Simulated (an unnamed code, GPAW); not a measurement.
## 1T-MgBrI under 1T-SrClBr, AB: dipole along the normal against field, fitted and tested on a withheld row

System: 1T-MgBrI under 1T-SrClBr, AB, 1 I, 1 Mg, 2 Br, 1 Sr and 1 Cl in the cell. Cell as run: a = 4.199, b = 4.199, c = 25.455 Å, angles 90.0, 90.0, 120.0°, 6 atoms.

Method: unnamed-code plane waves; layer without images along its normal, relaxation of atoms and in-plane cell, with D3(BJ) dispersion; induced dipole against applied field (GPAW 26.7.0 and the unnamed code). Settings shared by all rows: cutoff 400 eV. The levels nearest the Fermi level on the mesh lie 3.60 eV apart, so the slab is gapped there: the smearing puts the Fermi level inside the gap, and from either face the ionisation energy is the work function plus 1.9 eV. Both are Kohn-Sham levels on the mesh, and semilocal gaps are too small, so the affinity tends to come out too large and the ionisation energy too small. The layer's cell and atoms come from the relaxation; spin-orbit coupling and temperature are left out.

Computed values, one withheld:

```csv
field (V/Å),dipole along the normal (e·Å)
-0.2,-0.1267
-0.1,-0.0537
-0.05,-0.0172
0,0.0194
0.05,?
0.1,0.0922
0.2,0.1652
0.3,0.2383
```

Fit the rows given and predict the dipole along the normal at field = 0.05 V/Å.

**Law.** In a weak field the induced dipole is proportional to the field, so the points should lie on a straight line whose intercept is the permanent dipole. In symbols, p = c0 + c1 F, with dipole along the normal in e·Å.

**Fit.** Least squares on 7 rows: the means are 0.0357143 for F and 0.0453571 for the value; the sums about the means are Sxx = 0.183571 and Sxy = 0.133981. So c1 = Sxy/Sxx = 0.729856 and c0 = 0.0453571 − c1 × 0.0357143 = 0.019291.

```csv
field (V/Å),computed,fit,computed − fit
-0.2,-0.1267,-0.12668,-0.00002
-0.1,-0.0537,-0.05369,-0.00001
-0.05,-0.0172,-0.01720,0.00000
0,0.0194,0.01929,0.00011
0.1,0.0922,0.09228,-0.00008
0.2,0.1652,0.16526,-0.00006
0.3,0.2383,0.23825,0.00005
```

The slope, 0.73 e Å²/V, is the response of the cell; times 14.40 eV Å it is a polarisability volume α of 10.5 Å³. Over the cell's area of 15.27 Å², 4πα/A = 8.65 Å, which in a slab model is d (1 − 1/ε).

**Prediction.** At field = 0.05 V/Å the law predicts 0.05578 e·Å. The computed value is 0.0557 e·Å, 0.00008 below the prediction (0.2 % of it). The row lies between fitted rows, so this is an interpolation. The miss is 1.4 times the rms residual of the fit, 0.00006.

Measured cost of this study's runs, whether or not they are used above (GPAW, whole script, PBE, SrMgIBr2Cl, 6 atoms, k-mesh 9×9, cutoff 400 eV): 8 runs, 50 s to 3.3 min each, on 1 thread of Intel Xeon Platinum 8488C (Sapphire Rapids), shared host.

[Logs are printed without paths, hosts, clocks, repeated set-up lines and the standing remarks that a program may print on its own settings, such as how far it seeks lower states.]

[Hosts, paths, dates, database ids (printed as entryN), source tags and the programs' standing remarks are cut or masked in the printed files.]
